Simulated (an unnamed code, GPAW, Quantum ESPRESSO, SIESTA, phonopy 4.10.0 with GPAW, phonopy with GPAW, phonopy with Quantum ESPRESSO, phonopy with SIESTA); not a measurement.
# KSrH3 (Pm-3m): modes at Γ in several programs, part 2 of 4

Aim: the zone-centre modes of KSrH3 (Pm-3m) from the forces on displaced atoms, in more than one program.

unnamed code; DFT LDA, scalar-relativistic, plane waves, PAW (first level; the others are named where they enter).

So far. Step 4 (Relaxing the cell and atoms): Little changed from the start: no atom moved by 0.005 Å and no cell edge by 0.1 %. Step 5 (Tight relaxation): The pressure is down to 0.003 GPa, small enough for phonons.

The structure was built from a prototype and need not be the compound's stable phase.

### Step 6. Linear response in the unnamed code

Linear response needs no supercell and no finite shift, so it serves as the reference. The response to a field is asked too, for the Born charges and infrared strengths.

The input, input.yaml:

```yaml
crystal:
  lattice:
    - [4.6492294355, 0.0, 0.0]
    - [0.0, 4.6492294355, 0.0]
    - [0.0, 0.0, 4.6492294355]
  atoms:
    - { symbol: K, position: [0.0, 0.0, 0.0] }
    - { symbol: Sr, position: [0.5, 0.5, 0.5] }
    - { symbol: H, position: [0.5, 0.5, 0.0] }
    - { symbol: H, position: [0.5, 0.0, 0.5] }
    - { symbol: H, position: [0.0, 0.5, 0.5] }
kpoints:
  mp_grid: { grid: [6, 6, 6] }
hamiltonian:
  xc: lda
scf:
  occupations: { method: fixed }
output:
  eigenvalues: true
phonons:
  method: dfpt
  dielectric: true
  rigid_motions: translations
```

Command:

```
$ dft run input.yaml --threads 2 --pin off --max-ram 5120MiB --backend cpu --events-out ev --progress --plain --runs-dir out
```

Numbers of over 12 decimals in the logs are rounded to 6 here.

The program printed:

```text
[...]
Crystal: 5 atoms, lattice volume = 100.495 Å³
Basis set: ecut = 420 eV, 1935 PW (Γ), exchange–correlation on 64×64×64 points (8 copies of the dense FFT grid, shifted against one another)
Bands: 16, of which v1, the nominal top of the filled ones, is band 11 counted from 1 (10 counted from 0)
Symmetry: 48 space group operations
k-points: 80 of 216 (irreducible under 2 space group operations, time reversal used)
[...]
SCF iter   1: F=—  HF=-4989.029217 eV  |F-HF|=—  |Δ(HF+E_count)|=         —  Δρ=1.02e-2  dr2=9.03e-2  ethr=1.77e-3  ⟨swp⟩=5.0  Hψ=6521  notcnv=0  defer=132
[...]
SCF iter   8: F=-4988.996183 eV  HF=-4988.996183 eV  |F-HF|=9.09e-13  |Δ(HF+E_count)|=  6.37e-12  Δρ=7.34e-8  dr2=4.71e-12  ethr=1.00e-12  ⟨swp⟩=13.8  Hψ=10018  notcnv=0
SCF 1 converged in 8 iterations: F = -4988.996183 eV  dr2 = 4.71e-12
[...]
DFPT response loops at Γ: preconditioner auto → none (the input reference at scf.mixing.eps_inf says where Resta's filter doesn't serve); β = 0.50; Broyden in place of MSR1
── the response to a field inside a basis, on 6×6×6 k-points: an SCF that follows is theirs, and a resumed run solves both again ──
Bands: 12, of which v1, the nominal top of the filled ones, is band 11 counted from 1 (10 counted from 0)
k-points: 10 of 216
[...]
Eigensolver: Dense (10 Hₖ)
SCF iter   1: F=—  HF=-4988.995284 eV  |F-HF|=—  |Δ(HF+E_count)|=         —  Δρ=1.54e-4  dr2=4.37e-6  ethr=1.00e-1
[...]
SCF iter   3: F=-4988.995286 eV  HF=-4988.995286 eV  |F-HF|=2.75e-9  |Δ(HF+E_count)|=   7.03e-7  Δρ=3.85e-6  dr2=6.37e-9  ethr=5.05e-9
SCF 1 converged in 3 iterations: F = -4988.995286 eV  dr2 = 6.37e-9
[...]
SCF converged after 8 iterations
Free energy (F): -4988.996183 eV
[...]
Internal energy: -4988.996183 eV  (E = F + TS)
E sigma→0 (E₀):  -4988.996183 eV
Fermi energy:    1.925551 eV
[...]
--- Band table (eV; the first three rows and the last of 80) ---
  k-point 0: bands = [... 7 lower, -10.9504, -0.9872, 1.0721, 1.0721, 8.1351, 8.1351, 8.1351, 8.7295, ... 1 higher]
  k-point 1: bands = [... 7 lower, -10.9508, -0.7835, 1.1193, 1.1681, 7.6316, 7.8141, 7.8141, 8.2520, ... 1 higher]
  k-point 2: bands = [... 7 lower, -10.9516, -0.3105, 1.2195, 1.3042, 7.0119, 7.3648, 7.3648, 7.5826, ... 1 higher]
  k-point 79: bands = [... 7 lower, -10.9912, 1.9256, 1.9256, 1.9256, 5.2627, 5.2627, 5.2627, 7.9067, ... 1 higher]
--- Phonons (Γ-DFPT): 4 representative perturbations + reference, on 80 of 216 k-points (Σ response iterations 12) ---
  k mesh reduced under 2 symmetry operations, with k and −k counted as one. Each operation leaves every solved perturbation unchanged. A smaller set is not considered because the run solves the response to a homogeneous field
  ASR residual: 2.073e-4 → 0.000e0 eV/Å²; symmetrization residual: 2.911e-7 eV/Å²
  ASR residual per site (eV/Å²): 4.18e-5 2.07e-4 3.09e-5 3.09e-5 3.09e-5
  Γ frequencies (cm⁻¹): -242.87 -242.87 -242.87 -158.04 -158.04 -158.04 0.00 0.00 0.00 178.94 178.94 178.94 1217.37 1217.37 1217.37
  ε∞ (high-frequency dielectric tensor):
        3.303235     0.000000     0.000000
        0.000000     3.303235     0.000000
        0.000000     0.000000     3.303235
  softest optical mode at Γ: -242.87 cm⁻¹; the repairs (sum rule, projections) moved no ω² at Γ by more than (3.08 cm⁻¹)²
  Born effective charges Z* (e; rows j = field, columns β = displacement):
    site 0:
         1.18554    0.00000    0.00000
         0.00000    1.18554    0.00000
         0.00000    0.00000    1.18554
    site 1:
         1.71213    0.00000    0.00000
        -0.00000    1.71213    0.00000
        -0.00000   -0.00000    1.71213
    site 2:
        -0.92642   -0.00000    0.00000
         0.00000   -0.92642    0.00000
        -0.00000   -0.00000   -1.04482
    site 3:
        -0.92642   -0.00000    0.00000
         0.00000   -1.04482    0.00000
        -0.00000   -0.00000   -0.92642
    site 4:
        -1.04482   -0.00000    0.00000
         0.00000   -0.92642    0.00000
        -0.00000   -0.00000   -0.92642
  Z* charge neutrality: 2.346e-6 e pre-enforcement
  solved inside a basis spanned on kpoints, on 6×6×6 k-points, its susceptibility summed on 10×10×10: ε∞ is read to err by 7.4e-3, Z* by 1.0e-2 e (field_mesh: kpoints solves on kpoints); Z* is corrected for what the basis lacks
  optical modes at Γ without the LO–TO term, one row a degenerate level:
      ω (cm⁻¹)  modes    IR ((D/Å)²/amu)
       -242.87      3             0.0000
       -158.04      3            82.1317
        178.94      3            46.6297
       1217.37      3            68.8594
  optical modes at Γ + LO–TO along q̂ = [1.0000, 0.0000, 0.0000]:
      ω (cm⁻¹)  modes    IR ((D/Å)²/amu)
       -242.87      3             0.0000
       -158.04      2            54.7544
         90.70      1             0.4632
        178.94      2            31.0865
        495.24      1            33.1052
       1217.37      2            45.9063
       1287.94      1            32.3052
  optical modes at Γ + LO–TO along q̂ = [0.0000, 1.0000, 0.0000]:
      ω (cm⁻¹)  modes    IR ((D/Å)²/amu)
       -242.87      3             0.0000
       -158.04      2            54.7544
         90.70      1             0.4632
        178.94      2            31.0865
        495.24      1            33.1052
       1217.37      2            45.9063
       1287.94      1            32.3052
  optical modes at Γ + LO–TO along q̂ = [0.0000, 0.0000, 1.0000]:
      ω (cm⁻¹)  modes    IR ((D/Å)²/amu)
       -242.87      3             0.0000
       -158.04      2            54.7544
         90.70      1             0.4632
        178.94      2            31.0865
        495.24      1            33.1052
       1217.37      2            45.9063
       1287.94      1            32.3052
```

Run time: 33 s. Hardware: 2 threads of Arm Neoverse V2, shared host; peak memory 0.69 GiB.

Worked out from the results:

- sum-rule residual before enforcement: 2.07e-4 eV/Å²
- miss of the charge sum rule: 2.35e-6 e
- estimated error of the dielectric tensor: 0.007445
- estimated error of the Born charges: 0.01045 e
- highest optical zone-centre mode (no LO-TO term): 1217 cm⁻¹
- lowest optical zone-centre mode: -242.9 cm⁻¹
- mean high-frequency dielectric constant: 3.303
- largest Born charge in size (third of the trace): 1.712 e
- highest mode moved by the LO-TO term: 1288 cm⁻¹

No LO-TO term; unit eigenvectors of the mass-weighted matrix. Modes at Γ, with each element's share of the kinetic energy (negative means imaginary):

```tsv
mode	frequency (cm⁻¹)	symmetry	K %	Sr %	H %
1	-242.9	T2u	0	0	100
2	-242.9	T2u	0	0	100
3	-242.9	T2u	0	0	100
4	-158.0	T1u	36	8	55
5	-158.0	T1u	36	8	55
6	-158.0	T1u	36	8	55
7	0.0	T1u	30	68	2
8	0.0	T1u	30	68	2
9	0.0	T1u	30	68	2
10	178.9	T1u	33	23	43
11	178.9	T1u	33	23	43
12	178.9	T1u	33	23	43
13	1217.4	T1u	0	1	99
14	1217.4	T1u	0	1	99
15	1217.4	T1u	0	1	99
```

Displacements in mode 1 (-242.9 cm⁻¹), the largest set to 1:
```
K1   0.00  0.00  0.00
Sr2  0.00  0.00  0.00
H3  -0.25  0.76  0.00
H4   0.25  0.00  1.00
H5   0.00 -0.76 -1.00
```

Displacements in mode 15 (1217.4 cm⁻¹), the largest set to 1:
```
K1   0.00  0.00  0.00
Sr2  0.00  0.01 -0.01
H3   0.00  0.03  1.00
H4   0.00 -0.87 -0.03
H5   0.00  0.03 -0.03
```

Transverse modes; imaginary modes left out. Infrared lines, with heights relative to the strongest:

```tsv
position (cm⁻¹)	label	IR intensity ((D/Å)²/amu), degenerate modes summed, relative
179	T1u	68
1217	T1u	100
```

The lowest optical mode at Γ is imaginary, 243i cm⁻¹.

### Step 7. Relaxing the cell, GPAW LDA

A level has its own equilibrium cell, which is sought here; levels that aren't relaxed below take the first one's cell. Plane waves don't move with the atoms and converge with the cutoff; the PAW setups add fixed atomic parts.

This step: DFT LDA, scalar-relativistic, plane waves, GPAW PAW setups (GPAW 26.7.0).

The input, relax.py:

```python
import os
import numpy as np
from ase.io import read, write
from gpaw import GPAW, PW, FermiDirac
from ase.constraints import FixSymmetry
from ase.optimize import BFGS
from ase.filters import FrechetCellFilter

def calculator(label):
    return GPAW(mode=PW(850), xc='LDA', kpts={'size': (6, 6, 6), 'gamma': True}, occupations=FermiDirac(0.01),
                convergence={'forces': 1e-4, 'density': 1e-7}, maxiter=200, txt=label + '.txt')

atoms = read('POSCAR')
atoms.set_constraint(FixSymmetry(atoms, symprec=1e-3))
atoms.calc = calculator('relax')
opt = BFGS(FrechetCellFilter(atoms), trajectory='relax.traj')
if not opt.run(fmax=0.002, steps=80):
    raise RuntimeError('relaxation not converged')
print('cell', atoms.cell.cellpar().round(4), 'volume per atom', round(atoms.get_volume() / len(atoms), 4))
```

The input, POSCAR:

```
K  Sr H 
 1.0000000000000000
     4.6492294355250081   -0.0000000000000000   -0.0000000000000000
    -0.0000000000000000    4.6492294355250081    0.0000000000000000
    -0.0000000000000000    0.0000000000000000    4.6492294355250081
 K   Sr  H  
   1   1   3
Direct
 -0.0000000000000000  0.0000000000000000 -0.0000000000000000
  0.5000000000000000  0.5000000000000000  0.5000000000000000
  0.5000000000000000  0.5000000000000000  0.0000000000000000
  0.5000000000000000 -0.0000000000000000  0.5000000000000000
  0.0000000000000000  0.5000000000000000  0.5000000000000000
```

Command:

```
$ mpirun -n 2 gpaw python relax.py
```

The program printed:

```text
[clock times left out]
Step          Energy          fmax
BFGS:    0      -15.364141        0.013194
BFGS:    1      -15.364149        0.012853
BFGS:    2      -15.364301        0.000053
cell [ 4.656  4.656  4.656 90.    90.    90.   ] volume per atom 20.1871
cell [ 4.656  4.656  4.656 90.    90.    90.   ] volume per atom 20.1871
```

Hardware: 2 MPI ranks.

Relaxation path:

```tsv
step	energy less that of the first step (eV)	volume (Å³)
1	0.0000	100.49
2	0.0000	100.51
3	-0.0002	100.94
```

```tsv
conventional cell, symmetrised	before	after	change
a (Å)	4.649	4.656	+0.1 %
b (Å)	4.649	4.656	+0.1 %
c (Å)	4.649	4.656	+0.1 %
volume (Å³/atom)	20.10	20.19	+0.4 %
```

Final coordinates:

```
K Sr H
1.0
     4.65602    0.00000    0.00000
     0.00000    4.65602    0.00000
     0.00000    0.00000    4.65602
K Sr H
1 1 3
Direct
  0.00000 0.00000 0.00000
  0.50000 0.50000 0.50000
  0.50000 0.50000 0.00000
  0.50000 0.00000 0.50000
  0.00000 0.50000 0.50000
```

Numbers from this step:

```yaml
volume_per_atom: 20.19 Å³
```

Its volume is 0.4 % above that of the first level. The cutoff is raised for this step, since the stress converges more slowly than the forces and a low one would shrink the cell.

### Step 8. Displaced cells, GPAW LDA (own cell)

At the zone centre all cells move alike, so single atoms of the unit cell are moved, by 0.01 Å along the few directions that symmetry leaves unlike.

The input, forces.py:

```python
import os
import numpy as np
from ase.io import read, write
from gpaw import GPAW, PW, FermiDirac
from glob import glob
from ase.parallel import parprint, world

def calculator(label):
    return GPAW(mode=PW(600), xc='LDA', kpts={'size': (6, 6, 6), 'gamma': True}, occupations=FermiDirac(0.01),
                convergence={'forces': 1e-4, 'density': 1e-7}, maxiter=200, txt=label + '.txt')

forces = []
for name in sorted(glob('POSCAR-*')):
    atoms = read(name, format='vasp')
    atoms.calc = calculator(name.replace('POSCAR', 'disp'))
    forces.append(atoms.get_forces())
    parprint(name, 'energy', round(atoms.get_potential_energy(), 6), 'eV  largest force', round(float(abs(forces[-1]).max()), 5), 'eV/A', flush=True)
if world.rank == 0:
    np.save('forces.npy', np.array(forces))
```

The input, POSCAR:

```
K  Sr H 
 1.0000000000000000
     4.6560152000000006    0.0000000000000000    0.0000000000000000
     0.0000000000000000    4.6560152000000006    0.0000000000000000
     0.0000000000000000    0.0000000000000000    4.6560152000000006
 K   Sr  H  
   1   1   3
Direct
  0.0000000000000000  0.0000000000000000  0.0000000000000000
  0.5000000000000000  0.5000000000000000  0.5000000000000000
  0.5000000000000000  0.5000000000000000  0.0000000000000000
  0.5000000000000000  0.0000000000000000  0.5000000000000000
  0.0000000000000000  0.5000000000000000  0.5000000000000000
```

The input, displace.py:

```python
import phonopy
from phonopy.interface.calculator import read_crystal_structure, write_supercells_with_displacements

cell, info = read_crystal_structure('POSCAR', interface_mode='vasp')
ph = phonopy.Phonopy(cell, supercell_matrix=[1, 1, 1], primitive_matrix='P')
ph.generate_displacements(distance=0.01)
write_supercells_with_displacements('vasp', ph.supercell, ph.supercells_with_displacements)
ph.save('phonopy_disp.yaml')
print(len(ph.supercells_with_displacements), 'displaced supercells of', len(ph.supercell), 'atoms')
```

Command:

```
$ python displace.py
$ mpirun -n 2 gpaw python forces.py
```

The program printed:

```text
POSCAR-001 energy -15.355356 eV  largest force 0.00825 eV/A
POSCAR-002 energy -15.355056 eV  largest force 0.06222 eV/A
POSCAR-003 energy -15.355233 eV  largest force 0.0385 eV/A
```

Worked out from the results:

```yaml
net_force_left_over_by_displaced_cell: 0, 0, 0 eV/Å
```

The largest force components lie between 0.0083 and 0.062 eV/Å. The forces are taken at 600 eV, well under the cutoff of the relaxation, so they carry a larger basis error.

### Step 9. From forces to phonons, GPAW LDA (own cell)

Forces over shifts give the constants, symmetry fills in the rest, and the drift of the forces is removed so that the acoustic modes vanish at Γ.

The input, phonons.py:

```python
import numpy as np
import phonopy

ph = phonopy.load('phonopy_disp.yaml', produce_fc=False, is_nac=False)
f = np.load('forces.npy')
ph.forces = f - f.mean(axis=1, keepdims=True)
ph.produce_force_constants()
ph.symmetrize_force_constants()
ph.run_qpoints([[0, 0, 0]])
print('THz', np.round(ph.qpoints.frequencies[0], 3))
ph.set_irreps([0, 0, 0], degeneracy_tolerance=0.05)
ph.show_irreps()
```

Command:

```
$ python phonons.py
```

The program printed:

```text
THz [-7.141 -7.141 -7.141 -4.671 -4.671 -4.671 -0.     0.     0.     5.459
  5.459  5.459 36.541 36.541 36.541]

-------------------------------
  Irreducible representations
-------------------------------
q-point: [0. 0. 0.]
Point group: m-3m
Point group at q-point: m-3m

Original rotation matrices:

     1         2         3         4         5         6
 --------  --------  --------  --------  --------  --------
  1  0  0  -1  0  0   0 -1  0   0  1  0  -1  0  0   1  0  0
  0  1  0   0 -1  0   1  0  0  -1  0  0   0 -1  0   0  1  0
  0  0  1   0  0 -1   0  0  1   0  0 -1   0  0  1   0  0 -1

     7         8         9        10        11        12
 --------  --------  --------  --------  --------  --------
  0  1  0   0 -1  0   1  0  0  -1  0  0   0 -1  0   0  1  0
 -1  0  0   1  0  0   0 -1  0   0  1  0  -1  0  0   1  0  0
  0  0  1   0  0 -1   0  0 -1   0  0  1   0  0 -1   0  0  1

    13        14        15        16        17        18
 --------  --------  --------  --------  --------  --------
 -1  0  0   1  0  0   0  1  0   0 -1  0   0  0  1   0  0 -1
  0  1  0   0 -1  0   1  0  0  -1  0  0   1  0  0  -1  0  0
  0  0 -1   0  0  1   0  0 -1   0  0  1   0  1  0   0 -1  0

    19        20        21        22        23        24
 --------  --------  --------  --------  --------  --------
  0  0  1   0  0 -1   0  0  1   0  0 -1   0  0  1   0  0 -1
  0 -1  0   0  1  0  -1  0  0   1  0  0   0  1  0   0 -1  0
  1  0  0  -1  0  0   0 -1  0   0  1  0  -1  0  0   1  0  0

    25        26        27        28        29        30
 --------  --------  --------  --------  --------  --------
  0  0 -1   0  0  1   0  0 -1   0  0  1   0  0 -1   0  0  1
  1  0  0  -1  0  0   0 -1  0   0  1  0  -1  0  0   1  0  0
  0 -1  0   0  1  0  -1  0  0   1  0  0   0  1  0   0 -1  0

    31        32        33        34        35        36
 --------  --------  --------  --------  --------  --------
  0  0 -1   0  0  1   0  1  0   0 -1  0   1  0  0  -1  0  0
[...]
37        38        39        40        41        42
 --------  --------  --------  --------  --------  --------
[...]
43        44        45        46        47        48
 --------  --------  --------  --------  --------  --------
[...]
Transformation matrix:

 1.000  0.000  0.000
 0.000  1.000  0.000
 0.000  0.000  1.000

Rotation matrices after transformation matrix:

     E         i        C4        S4       C4^2       sgh
 --------  --------  --------  --------  --------  --------
[...]
C4        S4       C4^2       sgh       C2        sgd
 --------  --------  --------  --------  --------  --------
[...]
C4^2       sgh       C2        sgd       C3        S6
 --------  --------  --------  --------  --------  --------
[...]
C2        sgd       C3        S6        C4        S4
 --------  --------  --------  --------  --------  --------
[...]
C3        S6        C2        sgd       C3        S6
 --------  --------  --------  --------  --------  --------
[...]
C4        S4        C3        S6        C4        S4
 --------  --------  --------  --------  --------  --------
[...]
0  1  0   0 -1  0   0  0  1   0  0 -1   0  0  1   0  0 -1
  1  0  0  -1  0  0   1  0  0  -1  0  0   0 -1  0   0  1  0

    C3        S6        C2        sgd       C3        S6
 --------  --------  --------  --------  --------  --------
  0 -1  0   0  1  0  -1  0  0   1  0  0   0 -1  0   0  1  0
  0  0  1   0  0 -1   0  0  1   0  0 -1   0  0 -1   0  0  1
 -1  0  0   1  0  0   0  1  0   0 -1  0   1  0  0  -1  0  0

    C2        sgd       C3        S6        C4        S4
 --------  --------  --------  --------  --------  --------
 -1  0  0   1  0  0   0  1  0   0 -1  0   1  0  0  -1  0  0
  0  0 -1   0  0  1   0  0 -1   0  0  1   0  0 -1   0  0  1
  0 -1  0   0  1  0  -1  0  0   1  0  0   0  1  0   0 -1  0

Character table:

  1 (  -7.141): T2u
    ( 3,   0.0) ( 3, 180.0) ( 1, 180.0) ( 1,   0.0) ( 1, 180.0) ( 1,   0.0)
    ( 1, 180.0) ( 1,   0.0) ( 1, 180.0) ( 1,   0.0) ( 1,   0.0) ( 1, 180.0)
    ( 1, 180.0) ( 1,   0.0) ( 1,   0.0) ( 1, 180.0) ( 0,   0.0) ( 0,   0.0)
    ( 1,   0.0) ( 1, 180.0) ( 0,   0.0) ( 0,   0.0) ( 1, 180.0) ( 1,   0.0)
    ( 0,   0.0) ( 0,   0.0) ( 1,   0.0) ( 1, 180.0) ( 0,   0.0) ( 0,   0.0)
    ( 1, 180.0) ( 1,   0.0) ( 0,   0.0) ( 0,   0.0) ( 1, 180.0) ( 1,   0.0)
    ( 0,   0.0) ( 0,   0.0) ( 1,   0.0) ( 1, 180.0) ( 0,   0.0) ( 0,   0.0)
    ( 1,   0.0) ( 1, 180.0) ( 0,   0.0) ( 0,   0.0) ( 1, 180.0) ( 1,   0.0)

  4 (  -4.671): T1u
    ( 3,   0.0) ( 3, 180.0) ( 1,   0.0) ( 1, 180.0) ( 1, 180.0) ( 1,   0.0)
    ( 1,   0.0) ( 1, 180.0) ( 1, 180.0) ( 1,   0.0) ( 1, 180.0) ( 1,   0.0)
    ( 1, 180.0) ( 1,   0.0) ( 1, 180.0) ( 1,   0.0) ( 0,   0.0) ( 0,   0.0)
    ( 1, 180.0) ( 1,   0.0) ( 0,   0.0) ( 0,   0.0) ( 1,   0.0) ( 1, 180.0)
    ( 0,   0.0) ( 0,   0.0) ( 1, 180.0) ( 1,   0.0) ( 0,   0.0) ( 0,   0.0)
    ( 1,   0.0) ( 1, 180.0) ( 0,   0.0) ( 0,   0.0) ( 1,   0.0) ( 1, 180.0)
    ( 0,   0.0) ( 0,   0.0) ( 1, 180.0) ( 1,   0.0) ( 0,   0.0) ( 0,   0.0)
    ( 1, 180.0) ( 1,   0.0) ( 0,   0.0) ( 0,   0.0) ( 1,   0.0) ( 1, 180.0)

  7 (  -0.000): T1u
[...]
10 (   5.459): T1u
[...]
13 (  36.541): T1u
    ( 3,   0.0) ( 3, 180.0) ( 1,   0.0) ( 1, 180.0) ( 1, 180.0) ( 1,   0.0)
    ( 1,   0.0) ( 1, 180.0) ( 1, 180.0) ( 1,   0.0) ( 1, 180.0) ( 1,   0.0)
    ( 1, 180.0) ( 1,   0.0) ( 1, 180.0) ( 1,   0.0) ( 0,   0.0) ( 0,   0.0)
    ( 1, 180.0) ( 1,   0.0) ( 0,   0.0) ( 0,   0.0) ( 1,   0.0) ( 1, 180.0)
    ( 0,   0.0) ( 0,   0.0) ( 1, 180.0) ( 1,   0.0) ( 0,   0.0) ( 0,   0.0)
    ( 1,   0.0) ( 1, 180.0) ( 0,   0.0) ( 0,   0.0) ( 1,   0.0) ( 1, 180.0)
    ( 0,   0.0) ( 0,   0.0) ( 1, 180.0) ( 1,   0.0) ( 0,   0.0) ( 0,   0.0)
    ( 1, 180.0) ( 1,   0.0) ( 0,   0.0) ( 0,   0.0) ( 1,   0.0) ( 1, 180.0)
```

Numbers from this step:

* highest optical zone-centre mode (no LO-TO term): 1219 cm⁻¹
* lowest optical zone-centre mode: -238.2 cm⁻¹

No LO-TO term; unit eigenvectors of the mass-weighted matrix. The modes at Γ (shares of kinetic energy by element, %) (negative means imaginary):

```tsv
mode	frequency (cm⁻¹)	symmetry	K %	Sr %	H %
1	-238.2	T2u	0	0	100
2	-238.2	T2u	0	0	100
3	-238.2	T2u	0	0	100
4	-155.8	T1u	38	9	54
5	-155.8	T1u	38	9	54
6	-155.8	T1u	38	9	54
7	0.0	T1u	30	68	2
8	0.0	T1u	30	68	2
9	0.0	T1u	30	68	2
10	182.1	T1u	32	23	45
11	182.1	T1u	32	23	45
12	182.1	T1u	32	23	45
13	1218.9	T1u	0	1	99
14	1218.9	T1u	0	1	99
15	1218.9	T1u	0	1	99
```

The highest optical mode goes from 1217.4 cm⁻¹ in the first level to 1218.9 cm⁻¹, in a cell 0.4 % larger.

### Step 10. Side by side: unnamed-code LDA and GPAW LDA 600 (own cell)

Both runs label their modes, so like is set beside like.

Worked out from the results:

- root-mean-square difference: 3.14 cm⁻¹
- largest difference: 4.7 cm⁻¹

Optical modes, paired by symmetry label. Frequencies side by side, by row:

```tsv
q (reciprocal lattice)	mode	unnamed-code LDA (cm⁻¹)	GPAW LDA 600 (own cell) (cm⁻¹)
0 0 0	1	-242.9	-238.2
0 0 0	2	-242.9	-238.2
0 0 0	3	-242.9	-238.2
0 0 0	4	-158	-155.8
0 0 0	5	-158	-155.8
0 0 0	6	-158	-155.8
0 0 0	10	178.9	182.1
0 0 0	11	178.9	182.1
0 0 0	12	178.9	182.1
0 0 0	13	1217	1219
0 0 0	14	1217	1219
0 0 0	15	1217	1219
```

The largest difference on the solved modes is 4.7 cm⁻¹, 0.39 % of the first level's highest frequency, on a mode that goes from 243i to 238i cm⁻¹.

(Part 2 of 4 ends here.)

[Host names and launcher messages were left out of these logs when they were recorded.]

[Logs are printed without paths, hosts, clocks, repeated set-up lines and the standing remarks that a program may print on its own settings, such as how far it seeks lower states.]

[Hosts, paths, dates, database ids (printed as entryN), source tags and the programs' standing remarks are cut or masked in the printed files.]

[This study's Quantum ESPRESSO runs used version 7.5.]
